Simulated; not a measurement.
## Nb2Se2O3: complex band structure

A new crystal, Nb2Se2O3: structure, gap and complex bands. It is built by putting Se for part of the O in the Nb2O5 structure of space group C2/m, with the volume rescaled by atomic radii. The parent structure comes from the Materials Project.

Method: PBE DFT, plane waves, PAW files, in the first sound run; inputs show where later runs differ.

Report form: the programs' logs are mostly left out.

The structure was built from a prototype and need not be the compound's stable phase.

## Step 1: The starting structure

The structure is monoclinic, space group Cm (No. 8). Conventional cell: a = 14.113 Å, b = 4.187 Å, c = 4.360 Å, α = 90.00°, β = 90.84°, γ = 90.00°. Nearest to Nb lie 4 O at 1.95 to 2.41 Å and 2 Se at 2.08 to 2.40 Å. Nearest to Nb lie 3 O at 1.95 to 2.41 Å and 3 Se at 2.08 to 2.18 Å. Nearest to O lie 2 Nb at 1.95 to 2.41 Å. O has 2 Nb at 1.95 to 2.41 Å nearest. Nearest to Se lie 2 Nb at 2.08 Å. Se has 3 Nb at 2.18 to 2.40 Å nearest. It derives from Nb2O5. Se for part of the O in the Nb2O5 structure of space group C2/m. Farther neighbours and most contacts between anions are not listed.

## Step 2: Cell and atoms at rest

The substituted atoms don't fit the parent's cell, so cell and atoms relax together. A small smearing keeps the run stable in case the gap closes on the way.

The input, input.yaml:

```yaml
crystal:
  lattice:
    - [7.0565184985, -2.0933996071, 0.0]
    - [7.0565184985, 2.0933996071, 0.0]
    - [-0.0638431003, 0.0, 4.3597065319]
  atoms:
    - { symbol: Nb, position: [0.85347898, 0.85347898, 0.93193928] }
    - { symbol: Nb, position: [0.14652102, 0.14652102, 0.06806072] }
    - { symbol: O, position: [0.850962, 0.850962, 0.48437345] }
    - { symbol: O, position: [0.149038, 0.149038, 0.51562655] }
    - { symbol: Se, position: [0.0, 0.0, 0.0] }
    - { symbol: Se, position: [0.68510162, 0.68510162, 0.00543203] }
    - { symbol: O, position: [0.31489838, 0.31489838, 0.99456797] }
kpoints:
  mp_grid: { grid: [6, 6, 6] }
scf:
  occupations: { method: gaussian, width: 0.03 }
hamiltonian:
  xc: pbe
output:
  forces: true
  stress: true
relax:
  f_tol: 0.02
  max_steps: 60
  cell: {}
```

Command:

```sh
$ dft run input.yaml --threads 2 --pin off --max-ram 4096MiB --backend cpu --events-out ev --progress --plain --runs-dir out
```

The job ended after 14 min (2 threads of Arm Neoverse V2, shared host; peak memory 0.67 GiB).

Step by step (22 of 48):

```tsv
step	energy less that of the first step (eV)	largest force component (eV/Å)	pressure (GPa)	volume (Å³)
1	0.0000	7.7949	24.03	128.80
3	-5.3325	2.1712	8.63	138.74
5	-6.2395	1.3026	-0.98	142.55
8	-6.8645	0.9765	2.83	134.27
10	-6.9766	0.3607	-1.04	137.55
12	-6.9904	0.2003	-0.23	136.25
14	-6.9953	0.2051	0.14	136.30
17	-6.9972	0.0216	0.08	136.00
19	-6.9971	0.0089	0.01	136.15
21	-7.1275	0.3177	0.05	139.39
23	-7.2330	0.4740	-0.59	143.01
26	-7.2928	0.1698	0.29	139.34
28	-7.3037	0.0917	-0.13	138.33
30	-7.3079	0.0932	0.11	137.46
32	-7.3083	0.0224	0.00	137.73
35	-7.4073	0.3603	-0.01	141.90
37	-7.4102	0.0468	-0.01	143.56
39	-7.4116	0.0069	0.02	143.10
41	-7.4121	0.0090	0.01	142.92
44	-7.4290	0.0236	0.03	144.66
46*	-7.4327	0.0113	0.03	144.85
48*	-7.4329	0.0134	0.01	145.34
```

Relaxation steps marked * repeat the geometry before them on a plane-wave basis chosen anew for their cell, so energy and pressure can jump there. Other such steps can lie between the rows shown. Relaxation steps 13, 16, 24, 27 were tried and not accepted.

The run keeps the 2 symmetry operations that it works with, so distortions that break them were not tested.

```tsv
cell as run	before	after	change
a (Å)	7.360	9.853	+33.9 %
b (Å)	7.360	9.853	+33.9 %
c (Å)	4.360	3.866	-11.3 %
α (°)	90.80	100.75	+11.0 %
β (°)	90.80	100.75	+11.0 %
γ (°)	33.05	23.23	-29.7 %
volume (Å³/atom)	18.40	20.76	+12.8 %
```

The atoms that moved most (Å, as changes of fractional coordinates times the final cell):

```tsv
atom	dx	dy	dz	length
Nb2	1.178	0.000	-0.531	1.293
Se6	-1.104	0.000	-0.577	1.246
O4	1.138	0.000	-0.406	1.208
Se5	-0.625	0.000	0.696	0.936
Nb1	-0.122	0.000	0.491	0.506
O3	-0.340	0.000	0.231	0.411
O7	-0.124	0.000	0.096	0.157
```

Numbers from this step:

* free energy: -21748.9074 eV
* Fermi energy: 6.678 eV
* pressure: 0.005049 GPa

The largest force component on a free atom ends at 0.013 eV/Å.

## Step 3: The bulk crystal and its band edges

The energy window and the wavevectors of the next steps follow from the band edges, so these are searched first, off the mesh as well.

The input, input.yaml:

```yaml
crystal:
  lattice:
    - [9.6299040263, -1.983984073, -0.6403522088]
    - [9.6299040263, 1.983984073, -0.6403522088]
    - [-0.4827523143, 0.0, 3.8357318379]
  atoms:
    - { symbol: Nb, position: [0.8503198006, 0.8503198006, 1.0589314366] }
    - { symbol: Nb, position: [0.2047205231, 0.2047205231, -0.0510431046] }
    - { symbol: O, position: [0.8346803057, 0.8346803057, 0.5392604996] }
    - { symbol: O, position: [0.2059240584, 0.2059240584, 0.4287944817] }
    - { symbol: Se, position: [-0.0281599987, -0.0281599987, 0.1720542362] }
    - { symbol: Se, position: [0.6234756201, 0.6234756201, -0.1655742551] }
    - { symbol: O, position: [0.3090396908, 0.3090396908, 1.0175767056] }
kpoints:
  mp_grid: { grid: [6, 6, 6] }
  band_path: { path: [VBM, CBM], npoints: 30 }
scf:
  occupations: { method: fixed }
hamiltonian:
  xc: pbe
output:
  eigenvalues: true
  write_potential: true
  write_density: true
  volumetric_format: npy
```

Run time: 1.8 min. Hardware: 2 threads; peak memory 0.57 GiB.

This step gave:

* Fermi energy: 6.546 eV
* gap on the k-mesh: 0.2615 eV
* gap on path: 0.2057 eV, by band count; negative where bands overlap
* direct gap on path: 0.2663 eV
* edge places on path: 0, 1.284 1/A along the path

The electronic bands at the labelled points (eV, zero at the Fermi level (highest filled level under fixed occupations); v1 is the highest filled band, c1 the lowest empty one):

```tsv
point	v4	v3	v2	v1	c1	c2	c3	c4
VBM	-2.05	-1.13	-0.97	0.00	1.66	3.24	3.36	3.47
halfway	-1.79	-1.37	-0.69	-0.42	0.38	1.85	2.09	2.29
CBM	-1.83	-1.62	-1.17	-0.06	0.21	0.74	1.66	1.93
```

The searched edges give 0.206 eV, under the 0.261 eV of the mesh, which misses an edge.

## Step 4: Complex bands, plane (100)

This step: PBE DFT, plane waves, PAW files; complex bands by layer matching along the plane's normal.

The same crystal is laid in a cell whose first two vectors span the (100) plane (indices of the standard conventional cell, whose axes can be ordered otherwise than in the bulk input). At fixed energy and wavevector in the plane the solver finds all kz, real and complex. A few wavevectors are listed, (0, 0), (0, -0.3802) and (-0.5, 0) in units of the plane's reciprocal vectors; the slowest state needn't be among them.

The input, input.yaml:

```yaml
crystal:
  lattice:
    - [3.865991274, 0.0, 0.0]
    - [0.0, 3.967968146, 0.0]
    - [-1.83784114, 1.983984073, 9.474568193]
  atoms:
    - { symbol: Nb, position: [0.0589314366, 0.1496801994, 0.7006396012] }
    - { symbol: Nb, position: [0.9489568954, 0.7952794769, 0.4094410462] }
    - { symbol: O, position: [0.5392604996, 0.1653196943, 0.6693606114] }
    - { symbol: O, position: [0.4287944817, 0.7940759416, 0.4118481168] }
    - { symbol: Se, position: [0.1720542362, 0.0281599987, 0.9436800026] }
    - { symbol: Se, position: [0.8344257449, 0.3765243799, 0.2469512402] }
    - { symbol: O, position: [0.0175767056, 0.6909603092, 0.6180793816] }
kpoints:
  mp_grid: { grid: [6, 6, 6] }
scf:
  occupations: { method: fixed }
hamiltonian:
  xc: pbe
output:
  eigenvalues: true
  transmission:
    leads: [[0, 0]]
    kpoints: [[0.0, 0.0], [0.0, -0.3802], [-0.5, 0.0]]
    e_range: [-1.0, 1.21]
    de: 0.05
```

The job ended after 41 s (2 threads; peak memory 0.56 GiB).

This step gave:

```yaml
level_to_which_the_leads_are_filled: 0.1307 eV from the Fermi level
decay_constant_at_the_filling_level_zone_centre: 0.2622 Å⁻¹
decay_constant_at_the_filling_level_slowest_listed_point: 0.1229 Å⁻¹
```

K parallel (0, 0); values up to 1.5 1/Å, a degenerate pair printed once or twice; energies at which all values exceed this have no row. The Im kz of the slowest decaying states by energy, zero at the highest filled level on the SCF mesh:

```tsv
energy (eV)	decay 1 (Å⁻¹)	decay 2 (Å⁻¹)	decay 3 (Å⁻¹)	decay 4 (Å⁻¹)
-1.000	0.238	0.429	0.537	0.698
-0.900	0.246	0.417	0.499	0.694
-0.800	0.253	0.403	0.441	0.690
-0.750	0.257	0.394	0.397	0.687
-0.650	0.0820	0.273	0.374	0.681
-0.550	0.250	0.349	0.371	0.675
-0.450	0.259	0.314	0.421	0.667
-0.400	0.261	0.292	0.430	0.663
-0.300	0.224	0.264	0.419	0.654
-0.200	0.268	0.329	0.643	0.967
-0.100	0.187	0.264	0.384	0.629
-0.050	0.237	0.264	0.469	0.620
0.000	0.264	0.270	0.530	0.604
0.050	0.264	0.295	0.583	0.962
0.150	0.262	0.332	0.605	0.960
0.250	0.260	0.361	0.618	0.958
0.300	0.259	0.375	0.623	0.957
0.400	0.255	0.413	0.627	0.866
0.500	0.251	0.269	0.626	0.729
0.600	0.246	0.359	0.622	0.872
0.650	0.243	0.374	0.618	0.892
0.750	0.236	0.389	0.588	0.631
0.850	0.228	0.398	0.569	0.627
0.950	0.219	0.404	0.551	0.618
1.000	0.213	0.407	0.542	0.612
1.100	0.200	0.408	0.524	0.597
1.200	0.183	0.410	0.503	0.580
```

K parallel (0, -0.3802); values up to 1.5 1/Å, a degenerate pair printed once or twice; energies at which all values exceed this have no row. Table of Im kz of the slowest decaying states by energy, zero at the highest filled level on the SCF mesh:

```tsv
energy (eV)	decay 1 (Å⁻¹)	decay 2 (Å⁻¹)	decay 3 (Å⁻¹)	decay 4 (Å⁻¹)
-1.000	0.302	0.309	0.618	0.885
-0.850	0.308	0.326	0.607	0.881
-0.700	0.306	0.337	0.581	0.872
-0.550	0.298	0.343	0.543	0.859
-0.350	0.279	0.344	0.471	0.838
-0.200	0.258	0.339	0.380	0.819
-0.050	0.214	0.326	0.798	1.01
0.000	0.203	0.262	0.312	0.790
0.100	0.160	0.329	0.774	1.00
0.250	0.311	0.362	0.748	1.00
0.400	0.233	0.357	0.718	1.00
0.550	0.274	0.314	0.685	0.997
0.750	0.248	0.356	0.635	0.993
0.900	0.205	0.468	0.597	0.989
1.050	0.212	0.522	0.561	0.984
1.200	0.199	0.524	0.553	0.979
```

K parallel (-0.5, 0); values up to 1.5 1/Å, a degenerate pair printed once or twice; energies at which all values exceed this have no row. The Im kz of the slowest decaying states by energy, zero at the highest filled level on the SCF mesh:

```tsv
energy (eV)	decay 1 (Å⁻¹)	decay 2 (Å⁻¹)	decay 3 (Å⁻¹)	decay 4 (Å⁻¹)
-1.000	0.0256	0.0552	0.724	0.935
-0.850	0.113	0.707	0.931	0.946
-0.700	0.182	0.687	0.927	0.946
-0.550	0.220	0.660	0.921	0.945
-0.350	0.253	0.610	0.913	0.944
-0.200	0.27	0.547	0.905	0.942
-0.050	0.283	0.393	0.898	0.939
0.000	0.0267	0.286	0.895	0.938
0.100	0.293	0.470	0.889	0.936
0.250	0.299	0.560	0.880	0.933
0.400	0.304	0.604	0.870	0.929
0.550	0.306	0.631	0.860	0.924
0.750	0.305	0.655	0.845	0.917
0.900	0.301	0.666	0.833	0.911
1.050	0.294	0.674	0.820	0.905
1.200	0.284	0.679	0.807	0.897
```

At the listed wavevectors the last open channel is at -0.05 eV and the next at +0.25 eV on the grid. At +0.15 eV, the grid energy nearest the filling level (the middle of the gap on the SCF mesh), the slowest state at the listed wavevectors decays with κ = 0.123 Å⁻¹, its amplitude falling by e over 8.1 Å. Through 1 nm of this crystal that state's transmission falls by exp(−2 × 0.123 Å⁻¹ × 10 Å) = 0.086.

## Step 5: Decay over the two-dimensional zone

The listed points could miss the slowest state, so one energy near mid-gap is solved on a mesh of 8×8.

Changes to input.yaml since step 4:

```diff
@@ -21,6 +21,2 @@
   eigenvalues: true
-  transmission:
-    leads: [[0, 0]]
-    kpoints: [[0.0, 0.0], [0.0, -0.3802], [-0.5, 0.0]]
-    e_range: [-1.0, 1.21]
-    de: 0.05
+  transmission: { leads: [[0, 0]], kmesh: [8, 8], e_range: [0.1, 0.11], de: 0.05 }
```

It took 35 s on 2 threads; peak memory 0.57 GiB; 68 s of CPU time.

This step gave:

```yaml
least_decay_constant_on_the_mesh: 0.1636 Å⁻¹
```

Slowest decay constant (1/Å; 0 where a channel is open) over k1 and k2. At 0.1000 eV from the Fermi level.

Ten even steps from '_' (0.164) to '@' (0.407):
```
++++--::__::--++
@@**++==--==++**
++++++==--==++++
++====**==**====
++++++==--==++++
@@**++==--==++**
++++--::__::--++
%%%%%%**++**%%%%
```
Columns: k1 (b1) from -0.5 to 0.375; rows upwards: k2 (b2) from -0.5 to 0.375.

The least value on the mesh is 0.164 Å⁻¹ at +0.10 eV. At that energy the listed points give about 0.160 Å⁻¹ by interpolation, so the mesh holds no clearly slower state.

## Step 6: Decaying states in the gap, plane (001)

The same for the (001) plane, at (0, 0) and (-0.3802, 0.3073), to see how the decay depends on direction.

The input, input.yaml:

```yaml
crystal:
  lattice:
    - [3.967968146, 0.0, 0.0]
    - [1.983984073, 9.651171043, 0.0]
    - [0.0, -0.736188156, 3.795249073]
  atoms:
    - { symbol: Nb, position: [0.1496801994, 0.7006396012, 0.0589314366] }
    - { symbol: Nb, position: [0.7952794769, 0.4094410462, 0.9489568954] }
    - { symbol: O, position: [0.1653196943, 0.6693606114, 0.5392604996] }
    - { symbol: O, position: [0.7940759416, 0.4118481168, 0.4287944817] }
    - { symbol: Se, position: [0.0281599987, 0.9436800026, 0.1720542362] }
    - { symbol: Se, position: [0.3765243799, 0.2469512402, 0.8344257449] }
    - { symbol: O, position: [0.6909603092, 0.6180793816, 0.0175767056] }
kpoints:
  mp_grid: { grid: [6, 6, 6] }
scf:
  occupations: { method: fixed }
hamiltonian:
  xc: pbe
output:
  eigenvalues: true
  transmission:
    leads: [[0, 0]]
    kpoints: [[0.0, 0.0], [-0.3802, 0.3073]]
    e_range: [-1.0, 1.21]
    de: 0.05
```

Wall time 93 s (2 threads); peak memory 0.98 GiB.

Numbers from this step:

```yaml
decay_constant_at_the_filling_level_zone_centre: 0.1593 Å⁻¹
decay_constant_at_the_filling_level_slowest_listed_point: 0.1266 Å⁻¹
```

K parallel (0, 0); values up to 1.5 1/Å, a degenerate pair printed once or twice; energies at which all values exceed this have no row. Table of Im kz of the slowest decaying states by energy, zero at the highest filled level on the SCF mesh:

```tsv
energy (eV)	decay 1 (Å⁻¹)	decay 2 (Å⁻¹)	decay 3 (Å⁻¹)	decay 4 (Å⁻¹)
-1.000	0.110	0.226	0.263	0.277
-0.900	0.222	0.262	0.278	0.314
-0.800	0.210	0.259	0.279	0.332
-0.650	0.145	0.252	0.280	0.371
-0.550	0.176	0.188	0.247	0.281
-0.450	0.212	0.229	0.240	0.283
-0.350	0.232	0.241	0.249	0.293
-0.250	0.224	0.262	0.263	0.299
-0.100	0.085	0.192	0.234	0.274
0.000	0.00949	0.134	0.184	0.237
0.100	0.165	0.168	0.233	0.285
0.200	0.149	0.188	0.226	0.289
0.300	0.125	0.206	0.217	0.292
0.450	0.0683	0.200	0.227	0.297
0.550	0.186	0.238	0.299	0.331
0.650	0.169	0.248	0.301	0.327
0.750	0.149	0.256	0.303	0.323
0.850	0.123	0.263	0.304	0.318
1.000	0.0618	0.272	0.305	0.309
1.100	0.276	0.302	0.305	0.335
1.200	0.280	0.294	0.301	0.329
```

K parallel (0, 0). Table of Re kz of states that move upwards by energy, zero at the highest filled level on the SCF mesh:

```tsv
energy (eV)	channel 1 (Å⁻¹)	channel 2 (Å⁻¹)
-1.000	-0.550	-
-0.900	-0.665	-0.455
-0.850	-0.610	-0.413
-0.750	-0.518	-0.327
-0.700	-0.475	-0.269
-0.600	-0.380	-
-0.550	-0.329	-
-0.450	-0.245	-
-0.400	-0.211	-
-0.300	-0.149	-
-0.250	-0.116	-
-0.150	0.150	-
-0.100	0.376	-
0.000	-	-
0.050	-	-
0.150	-	-
0.200	-	-
0.300	-	-
0.350	-	-
0.450	-	-
0.500	-	-
0.600	0.0850	-
0.650	0.107	-
0.750	0.142	-
0.800	0.157	-
0.900	0.185	-
0.950	0.197	-
1.050	0.0149	0.221
1.100	0.0662	0.233
1.200	0.114	0.255
```

K parallel (-0.3802, 0.3073); values up to 1.5 1/Å, a degenerate pair printed once or twice; energies at which all values exceed this have no row. The Im kz of the slowest decaying states by energy, zero at the highest filled level on the SCF mesh:

```tsv
energy (eV)	decay 1 (Å⁻¹)	decay 2 (Å⁻¹)	decay 3 (Å⁻¹)	decay 4 (Å⁻¹)
-1.000	0.0514	0.249	0.249	0.251
-0.850	0.181	0.249	0.249	0.255
-0.700	0.246	0.246	0.258	0.258
-0.550	0.122	0.122	0.239	0.239
-0.350	0.186	0.186	0.238	0.250
-0.200	0.210	0.210	0.226	0.280
-0.050	0.0404	0.209	0.230	0.230
0.000	0.0926	0.202	0.236	0.236
0.100	0.137	0.181	0.245	0.245
0.250	0.194	0.194	0.252	0.253
0.400	0.146	0.146	0.167	0.214
0.550	0.126	0.213	0.214	0.237
0.750	0.246	0.246	0.257	0.258
0.900	0.252	0.252	0.256	0.257
1.050	0.243	0.243	0.261	0.261
1.200	0.228	0.228	0.260	0.261
```

K parallel (-0.3802, 0.3073). Re kz of states that move upwards against energy, zero at the highest filled level on the SCF mesh:

```tsv
energy (eV)	channel 1 (Å⁻¹)	channel 2 (Å⁻¹)	channel 3 (Å⁻¹)
-1.000	0.184	-	-
-0.950	-0.632	0.206	-
-0.900	-0.569	0.227	-
-0.800	-0.477	0.274	-
-0.750	-0.732	-0.433	0.301
-0.700	-0.624	-0.384	0.337
-0.650	-0.564	-	-
-0.600	-0.514	-	-
-0.500	-0.417	-	-
-0.450	-0.365	-	-
-0.400	-0.307	-	-
-0.350	-0.245	-	-
-0.300	-0.191	-	-
-0.250	-0.145	-	-
-0.150	-0.0639	-	-
-0.100	-0.0175	-	-
-0.050	-	-	-
0.000	-	-	-
0.050	-	-	-
0.150	-	-	-
0.200	-	-	-
0.250	0.206	-	-
0.300	-0.491	0.296	-
0.350	-	-	-
0.450	-	-	-
0.500	-	-	-
0.550	-	-	-
0.600	-	-	-
0.650	-	-	-
0.700	-	-	-
0.800	0.132	-	-
0.850	0.159	-	-
0.900	0.180	-	-
0.950	0.198	-	-
1.000	0.215	-	-
1.100	0.245	-	-
1.150	0.259	-	-
1.200	0.272	-	-
```

At the listed wavevectors the last open channel is at -0.05 eV and the next at +0.25 eV on the grid. At +0.15 eV, the grid energy nearest the filling level (the middle of the gap on the SCF mesh), the slowest state at the listed wavevectors decays with κ = 0.127 Å⁻¹, its amplitude falling by e over 7.9 Å; the first such run, plane (100), gave 0.123 Å⁻¹.

## Step 7: Band edges at another level, cutoff 1240 eV

This step: PBE DFT, plane waves, norm-conserving files.

The edges again with norm-conserving files, at the same atoms. Against that run the cutoff is 1240 eV against 420.

The input, input.yaml:

```yaml
crystal:
  lattice:
    - [9.6299040263, -1.983984073, -0.6403522088]
    - [9.6299040263, 1.983984073, -0.6403522088]
    - [-0.4827523143, 0.0, 3.8357318379]
  atoms:
    - { symbol: Nb, position: [0.8503198006, 0.8503198006, 1.0589314366] }
    - { symbol: Nb, position: [0.2047205231, 0.2047205231, -0.0510431046] }
    - { symbol: O, position: [0.8346803057, 0.8346803057, 0.5392604996] }
    - { symbol: O, position: [0.2059240584, 0.2059240584, 0.4287944817] }
    - { symbol: Se, position: [-0.0281599987, -0.0281599987, 0.1720542362] }
    - { symbol: Se, position: [0.6234756201, 0.6234756201, -0.1655742551] }
    - { symbol: O, position: [0.3090396908, 0.3090396908, 1.0175767056] }
kpoints:
  mp_grid: { grid: [6, 6, 6] }
  band_path: { path: [VBM, CBM], npoints: 30 }
scf:
  occupations: { method: fixed }
hamiltonian:
  xc: pbe
  pseudopotentials: { kind: nc }
output:
  eigenvalues: true
```

It took 7.4 min on 2 threads; peak memory 1.5 GiB.

Numbers from this step:

```
free energy        : -11606.9697 eV
Fermi energy       : 6.775 eV
gap on the k-mesh  : 0.2624 eV
gap on path        : 0.2060 eV, by band count; negative where bands overlap
direct gap on path : 0.2647 eV
```

Electronic bands along the path, in eV, zero at the Fermi level (highest filled level under fixed occupations); v1 is the highest filled band, c1 the lowest empty one:

```tsv
point	v4	v3	v2	v1	c1	c2	c3	c4
VBM	-2.04	-1.12	-0.96	0.00	1.66	3.24	3.36	3.48
halfway	-1.78	-1.37	-0.69	-0.42	0.38	1.85	2.09	2.29
CBM	-1.82	-1.61	-1.17	-0.06	0.21	0.74	1.66	1.93
```

The searched edges give 0.206 eV, under the 0.262 eV of the mesh, which misses an edge.

(Continued in part 2 of 2.)

[Logs are printed without paths, hosts, clocks, repeated set-up lines and the standing remarks that a program may print on its own settings, such as how far it seeks lower states.]

[Hosts, paths, dates, database ids (printed as entryN), source tags and the programs' standing remarks are cut or masked in the printed files.]

[New means built here by substitution; the compound itself may be known and measured.]
